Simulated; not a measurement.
# Current across vacuum gaps: Rh(111) / 4.0 Å vacuum / Rh(111) and others, part 2 of 2

Aim: how fast does the conductance fall with the vacuum gap, starting from Rh(111) / 4.0 Å vacuum / Rh(111)?

unnamed code; plane-wave DFT, PBE, PAW files; density and current solved under bias between two reservoirs (Landauer), atoms on ideal sites; PAW set soft_1.

So far. Step 2 (Gap of 4.0 Å): I/V at 0.4 V is 0.3593 G0 per cell.

## 3. The sweep at 5.5 Å, gap 5.5 A, plane to plane

The electrodes are moved to 5.5 Å; the physical settings stay.

The cell differs from the one that the last finished run ended in (c 66.306 → 67.806 Å).

input.yaml reads:

```yaml
crystal:
  lattice:
    - [2.6891977995, 0.0, 0.0]
    - [-1.3445988998, 2.3289136102, 0.0]
    - [0.0, 0.0, 67.8058577926]
  atoms:
    - { symbol: Rh, position: [0.0, 0.0, 0.1032359184] }
    - { symbol: Rh, position: [0.3333333333, 0.6666666667, 0.1356183833] }
    - { symbol: Rh, position: [0.6666666667, 0.3333333333, 0.1680008481] }
    - { symbol: Rh, position: [0.0, 0.0, 0.200383313] }
    - { symbol: Rh, position: [0.3333333333, 0.6666666667, 0.2327657779] }
    - { symbol: Rh, position: [0.6666666667, 0.3333333333, 0.2651482428] }
    - { symbol: Rh, position: [0.0, 0.0, 0.2975307077] }
    - { symbol: Rh, position: [0.3333333333, 0.6666666667, 0.3299131725] }
    - { symbol: Rh, position: [0.6666666667, 0.3333333333, 0.3622956374] }
    - { symbol: Rh, position: [0.0, 0.0, 0.3946781023] }
    - { symbol: Rh, position: [0.3333333333, 0.6666666667, 0.4270605672] }
    - { symbol: Rh, position: [0.6666666667, 0.3333333333, 0.4594430321] }
    - { symbol: Rh, position: [0.3333333333, 0.6666666667, 0.5405569679] }
    - { symbol: Rh, position: [0.6666666667, 0.3333333333, 0.5729394328] }
    - { symbol: Rh, position: [0.0, 0.0, 0.6053218977] }
    - { symbol: Rh, position: [0.3333333333, 0.6666666667, 0.6377043626] }
    - { symbol: Rh, position: [0.6666666667, 0.3333333333, 0.6700868275] }
    - { symbol: Rh, position: [0.0, 0.0, 0.7024692923] }
    - { symbol: Rh, position: [0.3333333333, 0.6666666667, 0.7348517572] }
    - { symbol: Rh, position: [0.6666666667, 0.3333333333, 0.7672342221] }
    - { symbol: Rh, position: [0.0, 0.0, 0.799616687] }
    - { symbol: Rh, position: [0.3333333333, 0.6666666667, 0.8319991519] }
    - { symbol: Rh, position: [0.6666666667, 0.3333333333, 0.8643816167] }
    - { symbol: Rh, position: [0.0, 0.0, 0.8967640816] }
kpoints:
  mp_grid: { grid: [8, 8, 1] }
hamiltonian:
  xc: pbe
  pseudopotentials: { kind: paw, paw: { folder: soft_1 } }
scf:
  occupations: { method: fermi_dirac, width: 0.1 }
  max_iter: 80
output:
  current_voltage:
    leads: [[5, 6], [17, 18]]
    bias: [0.4, 0.8]
    kmesh: [18, 18]
    de: 0.036
    electrode_ends: [11, 12]
  write_potential: true
  write_density: true
  volumetric_format: npy
```

The run is started by

```bash
dft run input.yaml --threads 4 --pin off --max-ram 15360MiB --backend cpu --events-out ev --progress --plain --runs-dir out
```

Numbers of over 12 decimals in the logs are rounded to 6 here.

The log of the run:

```text
[...]
Crystal: 24 atoms, lattice volume = 424.662 Å³
Basis set: ecut = 420 eV, 8441 PW (Γ)
Bands: 245, of which v1, the nominal top of the filled ones, is band 204 counted from 1 (203 counted from 0)
Symmetry: 12 space group operations
[...]
k-points: 10 of 64
[...]
SCF iter   1: F=—  HF=-153678.351037 eV  |F-HF|=—  |Δ(HF+E_count)|=         —  Δρ=9.45e-2  dr2=4.41e1  ethr=3.10e-3  ⟨swp⟩=6.0  Hψ=8340  notcnv=0  defer=40
[...]
SCF iter  11: F=-153667.531569 eV  HF=-153667.531569 eV  |F-HF|=3.27e-8  |Δ(HF+E_count)|=   2.18e-8  Δρ=3.08e-6  dr2=6.13e-8  ethr=2.45e-11  ⟨swp⟩=11.7  Hψ=7527  notcnv=0
SCF 1 converged in 11 iterations: F = -153667.531569 eV  dr2 = 6.13e-8
[...]
bias +0 V, iteration  1: dr2 4.57e-2 eV, mean Fermi level 16.2893 eV
bias +0 V, iteration  2: dr2 2.61e-3 eV, mean Fermi level 16.2889 eV
bias +0 V, iteration  3: dr2 5.72e-4 eV, mean Fermi level 16.2879 eV
bias +0 V, iteration  4: dr2 2.49e-5 eV, mean Fermi level 16.2899 eV
bias +0 V, iteration  5: dr2 6.79e-6 eV, mean Fermi level 16.2909 eV
bias +0 V, iteration  6: dr2 6.15e-7 eV, mean Fermi level 16.2911 eV
bias +0 V, iteration  7: dr2 7.01e-8 eV, mean Fermi level 16.2912 eV
bias +0.4 V, iteration  1: dr2 1.63e3 eV, mean Fermi level 16.2862 eV
bias +0.4 V, iteration  2: dr2 3.12e2 eV, mean Fermi level 16.2957 eV
bias +0.4 V, iteration  3: dr2 9.86e-1 eV, mean Fermi level 16.2880 eV
bias +0.4 V, iteration  4: dr2 1.39e-2 eV, mean Fermi level 16.2908 eV
bias +0.4 V, iteration  5: dr2 1.07e-4 eV, mean Fermi level 16.2914 eV
bias +0.4 V, iteration  6: dr2 2.57e-5 eV, mean Fermi level 16.2914 eV
bias +0.4 V, iteration  7: dr2 5.37e-6 eV, mean Fermi level 16.2914 eV
bias +0.4 V, iteration  8: dr2 1.91e-6 eV, mean Fermi level 16.2913 eV
bias +0.4 V, iteration  9: dr2 2.02e-7 eV, mean Fermi level 16.2913 eV
bias +0.4 V, iteration 10: dr2 6.60e-9 eV, mean Fermi level 16.2913 eV
bias +0.8 V, iteration  1: dr2 2.43e-3 eV, mean Fermi level 16.2914 eV
bias +0.8 V, iteration  2: dr2 1.52e-4 eV, mean Fermi level 16.2903 eV
bias +0.8 V, iteration  3: dr2 1.69e-5 eV, mean Fermi level 16.2902 eV
bias +0.8 V, iteration  4: dr2 7.86e-6 eV, mean Fermi level 16.2900 eV
bias +0.8 V, iteration  5: dr2 3.30e-6 eV, mean Fermi level 16.2900 eV
bias +0.8 V, iteration  6: dr2 1.49e-8 eV, mean Fermi level 16.2900 eV
transmission: 158 of 1554 steps passed
transmission: 311 of 1554 steps passed
[...]
transmission: 1554 of 1554 steps passed
[...]
SCF converged after 11 iterations
Free energy (F): -153667.531569 eV
[...]
Internal energy: -153666.250973 eV  (E = F + TS)
E sigma→0 (E₀):  -153666.891271 eV
Entropy (-TS):   -1.280596 eV (-53.358 meV/atom)
Fermi energy:    16.288353 eV
[...]
--- Band table (eV; the first three rows and the last of 10) ---
  k-point 0: bands = [... 200 lower, 15.2689, 15.2689, 15.3425, 15.3425, 15.3425, 15.3425, 15.5137, 15.5137, ... 37 higher]
  k-point 1: bands = [... 200 lower, 15.1267, 15.1267, 15.1583, 15.2003, 15.2658, 15.3173, 15.3234, 15.3234, ... 37 higher]
  k-point 2: bands = [... 200 lower, 15.3175, 15.3175, 15.3552, 15.3754, 15.4530, 15.4530, 15.5800, 15.5800, ... 37 higher]
  k-point 9: bands = [... 200 lower, 16.4408, 16.4408, 16.4901, 16.4910, 16.6140, 16.6142, 16.6285, 16.6289, ... 37 higher]
--- Current–voltage curve ---
[...]
electrodes : end at 31.15 and 36.65 Å
  density    : 258 bands, filled at a thermal energy of 1.000e-1 eV; current at 300 K
[...]
At 0 V the conductance is 2.4038e-6 S, 3.8381e13 S/m².
```

The job ended after 6.8 min (4 threads of Arm Neoverse V1, shared host; peak memory 3.3 GiB).

Numbers from this step:

```yaml
free_energy: -153667.5316 eV
energy_at_zero_smearing: -153666.8913 eV
fermi_energy: 16.29 eV
conductance_at_0_v: 3.84e13 S/m²
conductance_at_0_v_per_cell: 0.03102 G₀
current_at_0p4_v: 8.98e-7 A
voltage_drop_at_0p4_v: 0.3963 V
current_at_0p8_v: 1.71e-6 A
voltage_drop_at_0p8_v: 0.7917 V
i_v_at_the_lowest_positive_bias_per_cell: 0.02896 G₀
```

Cell area 6.263 Å². The current through one cell, I by bias:

```tsv
bias (V)	current through one cell, I (μA)
0.000	0
0.400	0.898
0.800	1.71
```

Curves for up to five of the biases; the window between the two Fermi levels is ±V/2. The transmission per spin, zone mean by energy, zero at the mean Fermi level; read off at these points:

```tsv
energy (eV)	0 V	0.4 V	0.8 V
-0.684	-	-	0.0212
-0.648	-	-	0.0254
-0.612	-	-	0.0306
-0.576	-	-	0.0323
-0.540	-	-	0.0333
-0.504	-	-	0.0334
-0.468	-	0.0361	0.0303
-0.432	-	0.0378	0.0306
-0.396	-	0.0340	0.0316
-0.360	-	0.0306	0.0342
-0.324	-	0.0282	0.0364
-0.288	0.0362	0.0264	0.0303
-0.252	0.0331	0.0272	0.0279
-0.216	0.0343	0.0230	0.0263
-0.180	0.0370	0.0223	0.0248
-0.144	0.0396	0.0255	0.0245
-0.108	0.0432	0.0251	0.0239
-0.072	0.0337	0.0296	0.0242
-0.036	0.0304	0.0349	0.0239
0.000	0.0287	0.0354	0.0229
0.036	0.0293	0.0326	0.0226
0.072	0.0287	0.0308	0.0235
0.108	0.0268	0.0292	0.0280
0.144	0.0260	0.0294	0.0338
0.180	0.0281	0.0258	0.0336
0.216	0.0254	0.0248	0.0305
0.252	0.0251	0.0258	0.0282
0.288	0.0253	0.0243	0.0275
0.324	-	0.0234	0.0238
0.360	-	0.0233	0.0228
0.396	-	0.0235	0.0229
0.432	-	0.0236	0.0238
0.468	-	0.0235	0.0243
0.504	-	-	0.0238
0.540	-	-	0.0240
0.576	-	-	0.0244
0.612	-	-	0.0246
0.648	-	-	0.0250
0.684	-	-	0.0257
```

The open channels of the leads at 0 V, zone mean by energy, zero at the Fermi level:

```tsv
energy (eV)	channels left	channels right
-0.288	1.74	1.74
-0.252	1.69	1.69
-0.216	1.69	1.69
-0.180	1.63	1.63
-0.144	1.63	1.63
-0.108	1.65	1.65
-0.072	1.65	1.65
-0.036	1.74	1.74
0.000	1.78	1.78
0.036	1.78	1.78
0.072	1.83	1.83
0.108	1.91	1.91
0.144	1.96	1.96
0.180	1.89	1.89
0.216	1.96	1.96
0.252	1.93	1.93
0.288	1.98	1.98
```

Hartree potential energy less that at 0 V, planar mean against z:

```tsv
z (Å)	0.4 V (eV)	0.8 V (eV)
0	-0.00238	-0.00357
2	0.0731	0.146
4	0.148	0.295
6	0.201	0.400
8	0.200	0.398
10	0.200	0.399
12	0.200	0.398
14	0.200	0.398
16	0.200	0.398
18	0.200	0.398
20	0.199	0.397
22	0.199	0.396
24	0.198	0.395
26	0.198	0.394
28	0.198	0.395
30	0.198	0.394
32	0.200	0.397
34	-0.0111	0.00231
36	-0.201	-0.398
38	-0.197	-0.391
40	-0.197	-0.392
42	-0.197	-0.393
44	-0.197	-0.395
46	-0.198	-0.396
48	-0.198	-0.398
50	-0.199	-0.400
52	-0.200	-0.401
54	-0.200	-0.401
56	-0.199	-0.400
58	-0.200	-0.401
60	-0.199	-0.401
62	-0.199	-0.398
64	-0.145	-0.287
66	-0.0705	-0.139
```

I/V at 0.4 V is 0.02896 G0 per cell, against 0.3593 at 4 Å.

By hand for the two widest gaps: β = ln(0.359/0.0290) / (5.5 − 4) Å = 1.68 Å⁻¹, and ħ²β²/8m = 0.9525 eV Å² × β² = 2.68 eV.

## 4. Differences of the sweep at 4.0 Å

This step: plane-wave DFT, PBE, PAW files; density and current solved under bias between two reservoirs (Landauer), differences of the sweep; PAW set soft_1.

dI/dV by differences against bias:

```tsv
bias (V)	dI/dV by differences (G0 a cell)
0.200	0.359
0.600	0.283
```

## 5. Differences of the sweep at 5.5 Å

The dI/dV by differences by bias:

```tsv
bias (V)	dI/dV by differences (G0 a cell)
0.200	0.0290
0.600	0.0263
```

## 6. The decay with the gap

This step: plane-wave DFT, PBE, PAW files; density and current solved under bias between two reservoirs (Landauer), atoms on ideal sites; fit of ln against the gap; PAW set soft_1.

Conductance at 0 V against gap:

```tsv
gap (Å)	conductance at 0 V (S/m²)
4.000	5.0e14
5.500	3.8e13
```

The current at 0.8 V by gap:

```tsv
gap (Å)	current at 0.8 V (μA)
4.000	19.9
5.500	1.71
```

## 7. Outcome

| Property | Result |
| --- | --- |
| I/V at 0.4 V, gap 4 Å | 0.3593 G0 per cell |
| I/V at 0.4 V, gap 5.5 Å | 0.02896 G0 per cell |
| decay constant β between the two widest gaps | 1.68 Å⁻¹ |
| apparent barrier ħ²β²/8m from the widest gaps | 2.68 eV |

What this shows: Between the two widest gaps the current (at 0.4 V) falls by a factor of 5.4 per ångström (β = 1.7 Å⁻¹), an apparent barrier of 2.7 eV. The gaps are counted from plane to plane of nuclei. An apparent barrier under the work function is expected while the two surface potentials overlap. At 0.8 V the share of the bias that falls between the cuts in the two leads rises from 89 % at 4 Å to 99.0 % at 5.5 Å. On every other k-point the current at 5.5 Å differs by up to 18 % (at 0.4 V), so the mesh isn't converged.

[Logs are printed without paths, hosts, clocks, repeated set-up lines and the standing remarks that a program may print on its own settings, such as how far it seeks lower states.]

[Hosts, paths, dates, database ids (printed as entryN), source tags and the programs' standing remarks are cut or masked in the printed files.]
